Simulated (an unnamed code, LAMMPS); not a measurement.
# Water on graphene, from a frame at 300 K (101 atoms): geometry optimisation, part 2 of 3

Aim: bring water on graphene, from a frame at 300 K (101 atoms) to a nearby minimum of the energy and see what moves.

unnamed code; Kohn-Sham DFT, PBE+D3(BJ), PAW (set soft_2), plane waves.

The cell: 32 C, 23 O and 46 H. The network of contacts between molecules at the start is that of the classical potential that made the cell.

So far. Step 3 (Single point at the start): The r.m.s. force component of 0.47 eV/Å sets the starting point.

## Step 4: Relaxation

The atoms are relaxed in the fixed cell, aiming at the force tolerance of the input.

Input file input.yaml:

```yaml
crystal:
  lattice:
    - [9.84, 0.0, 0.0]
    - [0.0, 8.52169, 0.0]
    - [0.0, 0.0, 19.92991]
  atoms:
    [... the 101 atom lines of step 3 ...]
kpoints:
  mp_grid: { grid: [2, 2, 1] }
hamiltonian:
  xc: pbe
  dispersion: d3bj
scf:
  occupations: { method: fermi_dirac, width: 0.05 }
output:
  forces: true
relax:
  f_tol: 0.05
  max_steps: 112
```

Run with:

```sh
$ dft run input.yaml --threads 4 --pin off --max-ram 8192MiB --backend cpu --events-out ev --progress --plain --runs-dir out
```

Numbers of over 12 decimals in the logs are rounded to 6 here.

The log of the run:

```text
[...]
Crystal: 101 atoms, lattice volume = 1671.191 Å³
Basis set: ecut = 420 eV, 32647 PW (Γ), exchange–correlation on 144×120×270 points (8 copies of the dense FFT grid, shifted against one another)
Bands: 257, of which v1, the nominal top of the filled ones, is band 156 counted from 1 (155 counted from 0)
Symmetry: 1 space group operations
[...]
k-points: 4
[...]
SCF iter   1: F=—  HF=-21824.139063 eV  |F-HF|=—  |Δ(HF+E_count)|=         —  Δρ=2.47e-3  dr2=1.45e-1  ethr=1.77e-3  ⟨swp⟩=6.0  Hψ=4624  notcnv=0  defer=196
[...]
SCF iter   6: F=-21824.075214 eV  HF=-21824.075213 eV  |F-HF|=1.26e-6  |Δ(HF+E_count)|=   2.16e-6  Δρ=2.16e-5  dr2=6.24e-6  ethr=2.00e-8  ⟨swp⟩=2.5  Hψ=2891  notcnv=0
SCF 1 converged in 6 iterations: F = -21824.075214 eV  dr2 = 6.24e-6
[...]
relax step   1: F+E_penalty+E_count = -21824.07521401 eV  Δ(F+E_penalty+E_count) = +0.000e0 eV  max|allowed force component| = 1.546e0 eV/Å  Δτ_max = 0.0000 Å  (6 SCF iters, dr2 threshold 6.25e-5 eV, accepted)
[...]
relax step   2: F+E_penalty+E_count = -21825.88475034 eV  Δ(F+E_penalty+E_count) = -1.810e0 eV  max|allowed force component| = 1.292e0 eV/Å  Δτ_max = 0.1948 Å  (6 SCF iters, dr2 threshold 1.00e-4 eV, accepted)
[...]
relax step   3: F+E_penalty+E_count = -21826.54631696 eV  Δ(F+E_penalty+E_count) = -6.616e-1 eV  max|allowed force component| = 1.710e0 eV/Å  Δτ_max = 0.1920 Å  (6 SCF iters, dr2 threshold 1.00e-4 eV, accepted)
relax step   4: F+E_penalty+E_count = -21827.15781417 eV  Δ(F+E_penalty+E_count) = -6.115e-1 eV  max|allowed force component| = 1.138e0 eV/Å  Δτ_max = 0.2000 Å  (6 SCF iters, dr2 threshold 1.00e-4 eV, accepted)
relax step   5: F+E_penalty+E_count = -21827.52133377 eV  Δ(F+E_penalty+E_count) = -3.635e-1 eV  max|allowed force component| = 1.260e0 eV/Å  Δτ_max = 0.1930 Å  (6 SCF iters, dr2 threshold 1.00e-4 eV, accepted)
relax step   6: F+E_penalty+E_count = -21827.70649551 eV  Δ(F+E_penalty+E_count) = -1.852e-1 eV  max|allowed force component| = 7.928e-1 eV/Å  Δτ_max = 0.1927 Å  (6 SCF iters, dr2 threshold 1.00e-4 eV, accepted)
relax step   7: F+E_penalty+E_count = -21827.85451531 eV  Δ(F+E_penalty+E_count) = -1.480e-1 eV  max|allowed force component| = 5.650e-1 eV/Å  Δτ_max = 0.1934 Å  (5 SCF iters, dr2 threshold 1.00e-4 eV, accepted)
relax step   8: F+E_penalty+E_count = -21827.98387143 eV  Δ(F+E_penalty+E_count) = -1.294e-1 eV  max|allowed force component| = 3.649e-1 eV/Å  Δτ_max = 0.1948 Å  (5 SCF iters, dr2 threshold 1.00e-4 eV, accepted)
relax step   9: F+E_penalty+E_count = -21828.09338419 eV  Δ(F+E_penalty+E_count) = -1.095e-1 eV  max|allowed force component| = 3.524e-1 eV/Å  Δτ_max = 0.1968 Å  (6 SCF iters, dr2 threshold 5.56e-5 eV, accepted)
relax step  10: F+E_penalty+E_count = -21828.17949609 eV  Δ(F+E_penalty+E_count) = -8.611e-2 eV  max|allowed force component| = 3.401e-1 eV/Å  Δτ_max = 0.1980 Å  (5 SCF iters, dr2 threshold 5.18e-5 eV, accepted)
relax step  11: F+E_penalty+E_count = -21828.25798145 eV  Δ(F+E_penalty+E_count) = -7.849e-2 eV  max|allowed force component| = 3.515e-1 eV/Å  Δτ_max = 0.1944 Å  (5 SCF iters, dr2 threshold 1.00e-4 eV, accepted)
relax step  12: F+E_penalty+E_count = -21828.33685778 eV  Δ(F+E_penalty+E_count) = -7.888e-2 eV  max|allowed force component| = 4.013e-1 eV/Å  Δτ_max = 0.1943 Å  (6 SCF iters, dr2 threshold 1.00e-4 eV, accepted)
relax step  13: F+E_penalty+E_count = -21828.40955044 eV  Δ(F+E_penalty+E_count) = -7.269e-2 eV  max|allowed force component| = 2.528e-1 eV/Å  Δτ_max = 0.1948 Å  (5 SCF iters, dr2 threshold 1.00e-4 eV, accepted)
relax step  14: F+E_penalty+E_count = -21828.49206432 eV  Δ(F+E_penalty+E_count) = -8.251e-2 eV  max|allowed force component| = 1.914e-1 eV/Å  Δτ_max = 0.2000 Å  (6 SCF iters, dr2 threshold 2.54e-5 eV, accepted)
relax step  15: F+E_penalty+E_count = -21828.55039287 eV  Δ(F+E_penalty+E_count) = -5.833e-2 eV  max|allowed force component| = 1.095e-1 eV/Å  Δτ_max = 0.1907 Å  (6 SCF iters, dr2 threshold 1.45e-5 eV, accepted)
relax step  16: F+E_penalty+E_count = -21828.58298639 eV  Δ(F+E_penalty+E_count) = -3.259e-2 eV  max|allowed force component| = 3.966e-1 eV/Å  Δτ_max = 0.1945 Å  (7 SCF iters, dr2 threshold 3.92e-6 eV, accepted)
relax step  17: F+E_penalty+E_count = -21828.61851781 eV  Δ(F+E_penalty+E_count) = -3.553e-2 eV  max|allowed force component| = 2.083e-1 eV/Å  Δτ_max = 0.1370 Å  (6 SCF iters, dr2 threshold 5.15e-5 eV, accepted)
relax step  18: F+E_penalty+E_count = -21828.64541467 eV  Δ(F+E_penalty+E_count) = -2.690e-2 eV  max|allowed force component| = 4.286e-1 eV/Å  Δτ_max = 0.1924 Å  (7 SCF iters, dr2 threshold 1.20e-5 eV, accepted)
relax step  19: F+E_penalty+E_count = -21828.66108546 eV  Δ(F+E_penalty+E_count) = -1.567e-2 eV  max|allowed force component| = 6.318e-1 eV/Å  Δτ_max = 0.1954 Å  (6 SCF iters, dr2 threshold 5.07e-5 eV, accepted)
relax step  20: F+E_penalty+E_count = -21828.69131840 eV  Δ(F+E_penalty+E_count) = -3.023e-2 eV  max|allowed force component| = 3.137e-1 eV/Å  Δτ_max = 0.2000 Å  (5 SCF iters, dr2 threshold 1.00e-4 eV, accepted)
relax step  21: F+E_penalty+E_count = -21828.71296719 eV  Δ(F+E_penalty+E_count) = -2.165e-2 eV  max|allowed force component| = 4.414e-1 eV/Å  Δτ_max = 0.1940 Å  (6 SCF iters, dr2 threshold 2.43e-5 eV, accepted)
relax step  22: F+E_penalty+E_count = -21828.73670531 eV  Δ(F+E_penalty+E_count) = -2.374e-2 eV  max|allowed force component| = 7.865e-1 eV/Å  Δτ_max = 0.1969 Å  (6 SCF iters, dr2 threshold 4.80e-5 eV, accepted)
relax step  23: F+E_penalty+E_count = -21828.73577889 eV  Δ(F+E_penalty+E_count) = +9.264e-4 eV  max|allowed force component| = 1.862e0 eV/Å  Δτ_max = 0.1946 Å  (6 SCF iters, dr2 threshold 1.00e-4 eV, rejected (line search))
relax step  24: F+E_penalty+E_count = -21828.77712677 eV  Δ(F+E_penalty+E_count) = -4.042e-2 eV  max|allowed force component| = 3.844e-1 eV/Å  Δτ_max = 0.0964 Å  (8 SCF iters, accepted)
relax step  25: F+E_penalty+E_count = -21828.80599419 eV  Δ(F+E_penalty+E_count) = -2.887e-2 eV  max|allowed force component| = 1.294e-1 eV/Å  Δτ_max = 0.0983 Å  (6 SCF iters, dr2 threshold 3.53e-5 eV, accepted)
relax step  26: F+E_penalty+E_count = -21828.83829249 eV  Δ(F+E_penalty+E_count) = -3.230e-2 eV  max|allowed force component| = 1.741e-1 eV/Å  Δτ_max = 0.1456 Å  (8 SCF iters, accepted)
relax step  27: F+E_penalty+E_count = -21828.87547991 eV  Δ(F+E_penalty+E_count) = -3.719e-2 eV  max|allowed force component| = 4.655e-1 eV/Å  Δτ_max = 0.1950 Å  (7 SCF iters, dr2 threshold 3.43e-6 eV, accepted)
relax step  28: F+E_penalty+E_count = -21828.91284674 eV  Δ(F+E_penalty+E_count) = -3.737e-2 eV  max|allowed force component| = 5.824e-1 eV/Å  Δτ_max = 0.1937 Å  (5 SCF iters, dr2 threshold 1.00e-4 eV, accepted)
relax step  29: F+E_penalty+E_count = -21828.95664380 eV  Δ(F+E_penalty+E_count) = -4.380e-2 eV  max|allowed force component| = 5.340e-1 eV/Å  Δτ_max = 0.1949 Å  (5 SCF iters, dr2 threshold 1.00e-4 eV, accepted)
relax step  30: F+E_penalty+E_count = -21828.99352887 eV  Δ(F+E_penalty+E_count) = -3.689e-2 eV  max|allowed force component| = 3.131e-1 eV/Å  Δτ_max = 0.1973 Å  (5 SCF iters, dr2 threshold 1.00e-4 eV, accepted)
relax step  31: F+E_penalty+E_count = -21828.91284750 eV  Δ(F+E_penalty+E_count) = +8.068e-2 eV  max|allowed force component| = 6.140e-1 eV/Å  Δτ_max = 0.1715 Å  (6 SCF iters, dr2 threshold 3.37e-5 eV, rejected (line search))
relax step  32: F+E_penalty+E_count = -21829.01452225 eV  Δ(F+E_penalty+E_count) = -2.099e-2 eV  max|allowed force component| = 9.443e-2 eV/Å  Δτ_max = 0.0858 Å  (9 SCF iters, accepted)
relax step  33: F+E_penalty+E_count = -21829.02161061 eV  Δ(F+E_penalty+E_count) = -7.088e-3 eV  max|allowed force component| = 7.580e-2 eV/Å  Δτ_max = 0.0994 Å  (8 SCF iters, accepted)
relax step  34: F+E_penalty+E_count = -21829.02391337 eV  Δ(F+E_penalty+E_count) = -2.303e-3 eV  max|allowed force component| = 9.430e-2 eV/Å  Δτ_max = 0.0660 Å  (8 SCF iters, accepted)
relax step  35: F+E_penalty+E_count = -21829.02539135 eV  Δ(F+E_penalty+E_count) = -1.478e-3 eV  max|allowed force component| = 2.620e-2 eV/Å  Δτ_max = 0.0267 Å  (6 SCF iters, dr2 threshold 5.73e-6 eV, accepted)
[...]
relax step  36: F+E_penalty+E_count = -21829.02539248 eV  Δ(F+E_penalty+E_count) = -1.136e-6 eV  max|allowed force component| = 2.625e-2 eV/Å  Δτ_max = 0.0000 Å  (3 SCF iters, accepted)
SCF converged after 3 iterations
Free energy (F): -21829.025392 eV
[...]
Internal energy: -21829.025387 eV  (E = F + TS)
E sigma→0 (E₀):  -21829.025390 eV
Entropy (-TS):   -0.000006 eV (-0.000 meV/atom)
Fermi energy:    -0.813369 eV
[...]
--- Forces (eV/Å), atoms counted from 1 ---
  atom   1  C      0.00082830     0.00128287     0.00017916
  atom   2  C     -0.00010382     0.00054687     0.00033151
  atom   3  C      0.00157632     0.00107002    -0.00019120
  atom   4  C      0.00106025     0.00156278     0.00004466
  atom   5  C      0.00278505    -0.00003933     0.00003614
  atom   6  C      0.00041220     0.00073562    -0.00001700
  atom   7  C     -0.00008063     0.00141380     0.00035188
  atom   8  C      0.00036390     0.00082213     0.00076153
  atom   9  C      0.00050803     0.00184759    -0.00027135
  atom  10  C     -0.00155632     0.00231531    -0.00138825
  atom  11  C     -0.00051423     0.00030645     0.00061548
  atom  12  C      0.00015384    -0.00010826    -0.00065279
  atom  13  C      0.00094190     0.00180039    -0.00113741
  atom  14  C     -0.00113453     0.00141213    -0.00022216
[...]
atom 100  H     -0.00162256     0.00117928     0.00097051
  atom 101  H     -0.00127126    -0.00189222    -0.00402846
  max |Σ_I F_I| component: 5.65e-4 eV/Å
--- Relaxed structure (36 steps of the walk, 34 accepted, 0 SCFs on fresh bases) ---
  F+E_penalty+E_count = -21829.02539248 eV   max|allowed force component| = 2.625e-2 eV/Å
  atoms:
    - { symbol: C, position: [0.00392778, 0.011267, 0.00731919] }
    - { symbol: C, position: [0.128896, 0.094629, 0.00730994] }
    - { symbol: C, position: [0.128948, 0.261241, 0.00713973] }
    - { symbol: C, position: [0.00395236, 0.344597, 0.00690558] }
[...]
- { symbol: H, position: [0.164019, 0.042882, 0.395127] }
```

Run time: 15 min. Hardware: 4 threads of Arm Neoverse V2, shared host; peak memory 7 GiB; 59 min of CPU time.

Relaxation path (22 of 36):

```
step  energy less that of the first step (eV)  largest force component (eV/Å)
   1                                   0.0000                          1.5455
   3                                  -2.4711                          1.7099
   4                                  -3.0826                          1.1383
   6                                  -3.6313                          0.7928
   8                                  -3.9087                          0.3649
   9                                  -4.0182                          0.3524
  11                                  -4.1828                          0.3515
  13                                  -4.3343                          0.2528
  14                                  -4.4168                          0.1914
  16                                  -4.5078                          0.3966
  18                                  -4.5702                          0.4286
  19                                  -4.5859                          0.6318
  21                                  -4.6378                          0.4414
  23                                  -4.6606                          1.8623
  24                                  -4.7019                          0.3844
  26                                  -4.7631                          0.1741
  28                                  -4.8376                          0.5824
  29                                  -4.8814                          0.5340
  31                                  -4.8376                          0.6140
  33                                  -4.9464                          0.0758
  34                                  -4.9487                          0.0943
  36                                  -4.9502                          0.0262
```

Relaxation steps 23, 31 were tried and not accepted.

The atoms that moved most (Å):

```
atom      dx      dy      dz  length
 H89  -0.894   0.761  -1.967   2.291
 O81  -0.046  -0.273  -2.141   2.159
 H82  -1.469  -0.049  -1.512   2.109
 O87  -1.420   0.772  -1.054   1.929
 H47   1.460   1.018   0.600   1.879
 H88  -1.238   0.839  -0.973   1.785
 H83  -0.065  -0.377  -1.686   1.729
 H85   0.169   1.593   0.575   1.702
```

The relaxation changed the energy by -49.0 meV/atom, and atoms moved by 0.85 Å r.m.s., 2.3 Å at most.

## Step 5: Distances and neighbours after relaxation

Bonds before and after, by the cutoffs listed below:

```
pair  bonds before  bonds after  mean before (Å)  mean after (Å)  spread before (Å)  spread after (Å)
 H-O            46           46            1.000           0.993              0.000             0.011
 C-C            48           48            1.420           1.420              0.000             0.001
```

Normalised to the volume that the atoms fill. Pair distribution functions g(r), in bins of 0.2 Å:

```
r (Å)  total   H-H   H-C    H-O    C-C   C-O   O-O
 0.90   2.78  0.00  0.00  13.40   0.00  0.00  0.00
 1.10   0.99  0.00  0.00   4.78   0.00  0.00  0.00
 1.30   0.00  0.00  0.00   0.00   0.00  0.00  0.00
 1.50   2.39  2.38  0.00   0.00  18.85  0.00  0.00
 1.70   1.07  1.17  0.00   3.96   0.00  0.00  0.00
 1.90   0.31  0.30  0.00   1.21   0.00  0.00  0.00
 2.10   0.44  2.14  0.00   0.00   0.00  0.00  0.00
 2.30   0.57  2.75  0.00   0.00   0.00  0.00  0.00
 2.50   1.55  1.23  0.09   0.06  12.50  0.00  0.00
 2.70   0.51  0.43  0.12   0.05   0.00  0.00  7.17
 2.90   0.92  0.50  0.10   1.12   4.80  0.00  1.32
 3.10   0.74  1.08  0.14   2.25   0.00  0.00  0.16
 3.30   0.89  1.00  0.25   2.69   0.00  0.36  0.00
 3.50   0.83  1.63  0.43   1.43   0.00  0.22  0.75
 3.70   1.51  1.85  0.32   1.59   5.40  0.53  1.56
 3.90   0.85  1.58  0.38   1.22   0.00  0.51  1.71
 4.10   0.80  1.18  0.46   1.21   0.00  0.46  2.00
 4.30   1.17  1.23  0.36   1.17   4.20  0.51  1.33
 4.50   0.65  1.20  0.32   0.89   0.00  0.30  1.60
 4.70   0.67  1.13  0.46   0.82   0.00  0.33  1.54
 4.90   0.95  0.89  0.33   1.12   3.16  0.42  1.03
 5.10   1.02  1.11  0.53   1.27   2.92  0.36  0.53
 5.30   0.74  1.06  0.41   1.43   0.00  0.47  0.76
 5.50   0.63  0.92  0.52   0.99   0.00  0.42  0.46
 5.70   0.80  1.07  0.50   0.98   1.19  0.49  0.71
 5.90   0.64  1.00  0.53   0.78   0.00  0.48  1.06
 6.10   0.84  1.02  0.47   0.74   2.01  0.51  1.25
 6.30   0.68  0.80  0.55   0.92   0.00  0.57  1.52
```

Bonds by pair of elements; cutoffs follow the first minimum of g(r), held within bounds set by covalent radii, and pairs that aren't listed don't count as bonded:

```
pair A-B  cutoff (Å)  bonds  mean length (Å)  spread (Å)  shortest (Å)  B about A  A about B
     H-O        1.21     46            0.993       0.011          0.97          1          2
     C-C        1.82     48             1.42       0.001          1.42          3          3
```

How many atoms have how many bonded neighbours:

```
element  mean   1   2   3
      C     3   0   0  32
      H     1  46   0   0
      O     2   0  23   0
```

Bond angles (no mean is given where the spread exceeds 20°):

```
angle  count  mean (°)  spread (°)
C-C-C     96       120         0.1
H-O-H     23       105         2.5
```

Hydrogen bonds between water molecules (O–O under 3.5 Å, H–O···O angle under 30°):

```
hydrogen bonds to other water  molecules
                            0          0
                            1          0
                            2          0
                            3         10
                            4         13
```

By these cutoffs all C atoms have 3, all H atoms have 1 and all O atoms have 2 bonded neighbours. The C-C-C angle averages 120° with a spread of 0.1°. The 23 water molecules hold 3.57 hydrogen bonds each to other water on average, with a mean O–O distance of 2.74 Å.

(Continued in part 3 of 3.)

[Logs are printed without paths, hosts, clocks, repeated set-up lines and the standing remarks that a program may print on its own settings, such as how far it seeks lower states.]

[Hosts, paths, dates, database ids (printed as entryN), source tags and the programs' standing remarks are cut or masked in the printed files.]
